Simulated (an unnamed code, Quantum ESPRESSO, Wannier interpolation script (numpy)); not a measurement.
# 1 ML Ni on Au(001), 1 substrate layers: anisotropy of the anomalous Hall effect

The moments of 1 ML Ni on Au(001), 1 substrate layers are set along different axes. Does the Hall vector follow them, and does its size change?

Program: the unnamed code. Level of theory: PBE, plane waves, spinors with spin–orbit coupling; Wannier interpolation. Results are calculated unless marked as measured.

This is a report of a sequence of runs, with most program output left out.

## (1) Set-up

The cell holds 2 atoms: 1 Au and 1 Ni. Its edges and angles: a = 2.878 Å, b = 2.878 Å, c = 15.742 Å, α = 90.0°, β = 90.0°, γ = 90.0°. pseudomorphic film on a typed substrate lattice, hard-sphere layer spacings, unrelaxed, 14 A of vacuum. Vacuum lies along c.

 

## (2) The state with spin–orbit coupling, the unnamed code

Anomalous and spin Hall currents need spin–orbit coupling here, so the states are spinors from the start. The run fixes the density and the energy scale for the windows of the Wannier step. With the coupling on, the direction of the moments lowers the symmetry and decides which components may be finite. A path through the zone is solved too, as a test for the model.

Starting order: parallel moments, majority spin along (0.00, 0.00, 1.00).

Contents of input.yaml:

```yaml
crystal:
  lattice:
    - [2.877925, 0.0, 0.0]
    - [0.0, 2.877925, 0.0]
    - [0.0, 0.0, 15.742301]
  atoms:
    - { symbol: Au, position: [0.0, 0.0, 0.444662] }
    - { symbol: Ni, position: [0.5, 0.5, 0.555338], spin: 1.0, spin_axis: [0.0, 0.0, 1.0] }
kpoints:
  mp_grid: { grid: [7, 7, 1] }
  band_path:
    path: [[0.0, 0.0, 0.0], [0.0, 0.5, 0.0], [0.5, 0.5, 0.0], [0.0, 0.0, 0.0]]
    npoints: 15
scf:
  occupations: { method: fermi_dirac, width: 0.05 }
  n_extra_bands: 17
  max_iter: 120
hamiltonian:
  xc: pbe
  pseudopotentials: { kind: nc_fr }
magnetization:
  noncollinear: true
  spin_orbit: true
basis:
  ecutwfc: 1070.0
output:
  write_bands: true
  eigenvalues: true
checkpoint:
  write: ck
```

On the command line:

```bash
$ dft run input.yaml --threads 2 --pin off --max-ram 6144MiB --backend cpu --events-out ev --progress --plain --runs-dir out
```

Wall time 2.7 min (2 threads of Arm Neoverse V1, shared host); peak memory 1.6 GiB; 5.3 min of CPU time.

This step gave:

* Fermi energy: 0.3866 eV
* magnetization: 0.8180 μB

The run ends ferromagnetic, in the typed pattern.

The cutoff lies under the one recommended for these potentials, to save time; total energies need not be converged at it.

## (3) Wannier functions

The dense sums are done on a tight-binding model made from this coarse mesh. The frozen window covers the Fermi energy, where the model has to be best; the outer window reaches high to give the trial orbitals states to project on.

Trial orbitals: Au 6s, Au 6p, Au 5d, Ni 4s, Ni 4p and Ni 3d (36 spinor functions). The windows are counted from the Fermi energy of the run before: outer to 38.0 eV above it, frozen to 3.0 eV.

input.yaml, the sections that differ from step 2:

```yaml
kpoints:
  mp_grid: { grid: [7, 7, 1] }
checkpoint:
  read: ck
  post_process_only: true
output:
  wannier:
    kmesh: [5, 5, 1]
    projections:
      - { species: Au, l: s, shell: 6 }
      - { species: Au, l: p, shell: 6 }
      - { species: Au, l: d, shell: 5 }
      - { species: Ni, l: s, shell: 4 }
      - { species: Ni, l: p, shell: 4 }
      - { species: Ni, l: d, shell: 3 }
    seedname: w
    disentanglement: { window: [-6.97, 38.39], frozen_window: [-6.97, 3.39] }
# crystal, scf, hamiltonian, magnetization, basis: as in step 2
```

Wall time 8.2 min (2 threads); peak memory 2.5 GiB.

The run warns that some states missed the solver's threshold; the test on the path below shows whether that reached the model.

The run wrote the overlaps, projections and energies for the next step.

## (4) Berry-phase sums

Now the model is summed over the zone. Several meshes show the convergence; the finer ones use the symmetry of the state to skip equivalent points.

A script picks the subspace from the projections, lowers the spread by a short descent, and takes spin and orbital operators from the orthonormalised projections. Pairs of states closer than 0.02 eV are damped in the spin and orbital sums (the key broadening serves the optics alone). Meshes are rounded to multiples of the Wannier mesh, and the results are averaged over the point group, which imposes its zeros and equalities. The tops of the windows are set anew from the energies on the Wannier mesh. The cell holds 15.7 Å along the normal, vacuum included. Logs give S/cm of that cell; tables and results give the sheet's conductance, and components with a current or field along the normal have no meaning. The axis is that of the majority spin, which the programs print as a positive magnetization.

Contents of berry.in:

```
seed = w
model = projections
fermi_energy = 0.38662
temperature = 300
threads = 2
electrons = 21
moments = 0.000 0.000 0.039  -0.000 -0.000 0.779
meshes = 55 55 1  120 120 1  180 180 1
reduce_mesh = true
outer_window = -6.97 38.08
frozen_window = -6.97 3.39
subspace_iterations = 15
spread_steps = 150
start = atomic
broadening = 0.1
plane = -0.5 -0.5 -0.0  1 0 0  0 1 0
plane_points = 61
node_window = 0.2
node_mesh = 14
tight_binding_limit = true
bands_file = bands.tsv
path = 0 0 0  0 0.5 0  0.5 0.5 0  0 0 0
check_window = 1.5
```

On the command line:

```bash
$ python berry.py berry.in
```

Elapsed: 30 s, on 2 threads; peak memory 0.42 GiB.

The model follows the run's bands within 1.5 eV of the Fermi energy to 18 meV r.m.s. and 157 meV at worst, inside the 50 and 400 meV that were set as limits.

On the meshes from coarse to fine the Hall conductance at 300 K reads 3.617, 3.756 and 3.593 e²/h. The last step changes it by about 5 %.

On the meshes from coarse to fine the spin Hall component z:xy at 300 K reads 1.730, 1.772 and 1.776 (hbar/e) e²/h. The last step changes it by under 1 %, so at the Fermi energy the sum has settled for this model.

T = 300 K, mesh [180, 180, 1]. The anomalous Hall conductivity, xy by shift of the Fermi energy, zero at the neutral filling:

shift of the Fermi energy (eV), anomalous Hall conductivity, xy (e²/h) and a bar from the least value:
```
    -1.50       2.71 ###########################
    -1.40       1.17 #####################
    -1.30       0.08 #################
    -1.20       1.09 #####################
    -1.10      -0.24 ################
    -1.00      -3.04 ######
    -0.90      -4.85 
    -0.80      -3.52 #####
    -0.65      -1.56 ############
    -0.55      -0.09 #################
    -0.45      -0.82 ##############
    -0.35      -1.10 #############
    -0.25       0.21 ##################
    -0.15       2.06 ########################
    -0.05       3.64 ##############################
     0.00       3.59 ##############################
     0.05       3.03 ############################
     0.15       1.51 ######################
     0.25       0.71 ####################
     0.35       0.37 ##################
     0.45       0.19 ##################
     0.55       0.12 ##################
     0.65       0.25 ##################
     0.80      -0.03 #################
     0.90      -0.17 #################
     1.00      -0.16 #################
     1.10       0.02 #################
     1.20       0.97 #####################
     1.30       0.89 ####################
     1.40      -0.26 ################
     1.50      -0.11 #################
```

T = 300 K, mesh [180, 180, 1]. The spin Hall conductivity, z:xy by shift of the Fermi energy, zero at the neutral filling:

```csv
shift of the Fermi energy (eV),"spin Hall conductivity, z:xy ((hbar/e) e²/h)"
-1.50,-0.651
-1.35,0.436
-1.20,0.442
-1.05,1.05
-0.95,1.59
-0.80,1.48
-0.65,1.10
-0.50,0.927
-0.35,0.114
-0.20,1.32
-0.05,1.86
0.00,1.78
0.05,1.53
0.20,0.688
0.35,0.446
0.50,0.355
0.65,0.201
0.80,0.165
0.95,0.145
1.05,0.156
1.20,0.133
1.35,0.325
1.50,0.359
```

## (5) The state with spin–orbit coupling, the unnamed code

The moments are set along another axis, and the chain is run anew.

Starting order: parallel moments, majority spin along (1.00, 0.00, 0.00).

input.yaml, the sections that differ from step 3:

```yaml
crystal:
  lattice:
    - [2.877925, 0.0, 0.0]
    - [0.0, 2.877925, 0.0]
    - [0.0, 0.0, 15.742301]
  atoms:
    - { symbol: Au, position: [0.0, 0.0, 0.444662] }
    - { symbol: Ni, position: [0.5, 0.5, 0.555338], spin: 1.0, spin_axis: [1.0, 0.0, 0.0] }
kpoints:
  mp_grid: { grid: [7, 7, 1] }
  band_path:
    path: [[0.0, 0.0, 0.0], [0.0, 0.5, 0.0], [0.5, 0.5, 0.0], [0.0, 0.0, 0.0]]
    npoints: 15
output:
  write_bands: true
  eigenvalues: true
checkpoint:
  write: ck
# scf, hamiltonian, magnetization, basis: as in step 3
```

On the command line:

```bash
$ dft run input.yaml --threads 2 --pin off --max-ram 6144MiB --backend cpu --events-out ev --progress --plain --runs-dir out
```

It took 5.2 min on 2 threads; peak memory 1.7 GiB.

This step gave:

* Fermi energy: 0.3882 eV
* magnetization: 0.8115 μB

The run ends ferromagnetic, in the typed pattern.

## (6) Wannier functions

The Wannier step is made anew for this run.

Trial orbitals: Au 6s, Au 6p, Au 5d, Ni 4s, Ni 4p and Ni 3d (36 spinor functions). The windows are counted from the Fermi energy of the run before: outer to 38.0 eV above it, frozen to 3.0 eV.

input.yaml, the sections that differ from step 5:

```yaml
kpoints:
  mp_grid: { grid: [7, 7, 1] }
checkpoint:
  read: ck
  post_process_only: true
output:
  wannier:
    kmesh: [5, 5, 1]
    projections:
      - { species: Au, l: s, shell: 6 }
      - { species: Au, l: p, shell: 6 }
      - { species: Au, l: d, shell: 5 }
      - { species: Ni, l: s, shell: 4 }
      - { species: Ni, l: p, shell: 4 }
      - { species: Ni, l: d, shell: 3 }
    seedname: w
    disentanglement:
      window: [-6.97, 38.39]
      frozen_window: [-6.97, 3.39]
      conv_tol: 1.0e-07
      mix: 1.0
    minimise: true
    conv_tol: 1.0e-05
    max_iter: 1500
    write_tb: true
    ahc: { kmesh: [15, 15, 1], sigma_tolerance_s_per_cm: 50.0 }
# crystal, scf, hamiltonian, magnetization, basis: as in step 5
```

Run time: 17 min. Hardware: 2 threads; peak memory 3.1 GiB; 33 min of CPU time.

Numbers from this step:

```
gauge-invariant spread                         : 26.85 Å²
total spread                                   : 33.56 Å²
line searches of the spread                    : 117
subspace iterations                            : 467
mean miss of frozen states between mesh points : 0.01344 eV
```

The run warns that some states missed the solver's threshold; the test on the path below shows whether that reached the model.

## (7) Berry-phase sums

The script again builds its own model from the overlaps and sums it.

Edit berry.in of step 4 so:

```diff
@@ -2,3 +2,3 @@
 model = projections
-fermi_energy = 0.38662
+fermi_energy = 0.38820
 temperature = 300
@@ -6,3 +6,3 @@
 electrons = 21
-moments = 0.000 0.000 0.039  -0.000 -0.000 0.779
+moments = 0.037 0.000 0.000  0.772 0.000 -0.000
 meshes = 55 55 1  120 120 1  180 180 1
@@ -14,3 +14,4 @@
 start = atomic
-broadening = 0.1
+l_leaves_out = 2 5  # p shells of the metals
+broadening = 0.05
 plane = -0.5 -0.5 -0.0  1 0 0  0 1 0
```

On the command line:

```bash
$ python berry.py berry.in
```

The job ended after 64 s (2 threads; peak memory 0.42 GiB).

The model follows the run's bands within 1.5 eV of the Fermi energy to 16 meV r.m.s. and 140 meV at worst, inside the 50 and 400 meV that were set as limits.

The magnetic point group allows no Hall current in the plane, so the Hall and Nernst sums vanish at every filling.

## (8) The runs together

```csv
run,"Hall conductance, xy (e²/h)","miss along the path near the Fermi energy, r.m.s. (eV)",core-minutes
"spin along (0.00, 0.00, 1.00)",3.59,0.0185,23
"spin along (1.00, 0.00, 0.00)",0,0.0164,46
```

## (9) What came out

| Property | Result |
| --- | --- |
| Hall conductance, xy, spin along (0.00, 0.00, 1.00) | 3.59 e²/h |
| Hall conductance, xy, spin along (1.00, 0.00, 0.00) | 0 e²/h |

In words: The sheet's Hall conductance is 3.59 e²/h with the spin along the normal and 0 e²/h with it in the plane, where the symmetry of this direction forbids it at every filling. The key l_leaves_out is set in some of the runs alone, so the orbital Hall values in their logs rest on different operators. Some of the Wannier steps also ran the program's own minimisation, which adds to their cost and isn't used in the sums. The free energy is lowest for spin along (0.00, 0.00, 1.00), by 0.060 meV a cell; on these meshes that difference is a rough guide at best. Only the intrinsic part is computed; wherever there are carriers, scattering adds side-jump and skew parts of either sign. The typed magnetic state was kept; it was not shown to be the lowest, and a real sample may order otherwise. The atoms were not relaxed.

[Logs and program files are shortened in this print: banners, set-up blocks, solver, clock and traceback lines can be left out without a mark of their own.]

[Logs are printed without paths, hosts, clocks, repeated set-up lines and the standing remarks that a program may print on its own settings, such as how far it seeks lower states.]

[Hosts, paths, dates, database ids (printed as entryN), source tags and the programs' standing remarks are cut or masked in the printed files.]

[Where a cell is said to come from a database of computed structures, the database is the Materials Project.]

[Lattice constants of own cells that a recipe calls measured were typed without a cited source.]

[This study's Quantum ESPRESSO runs used version 7.5.]
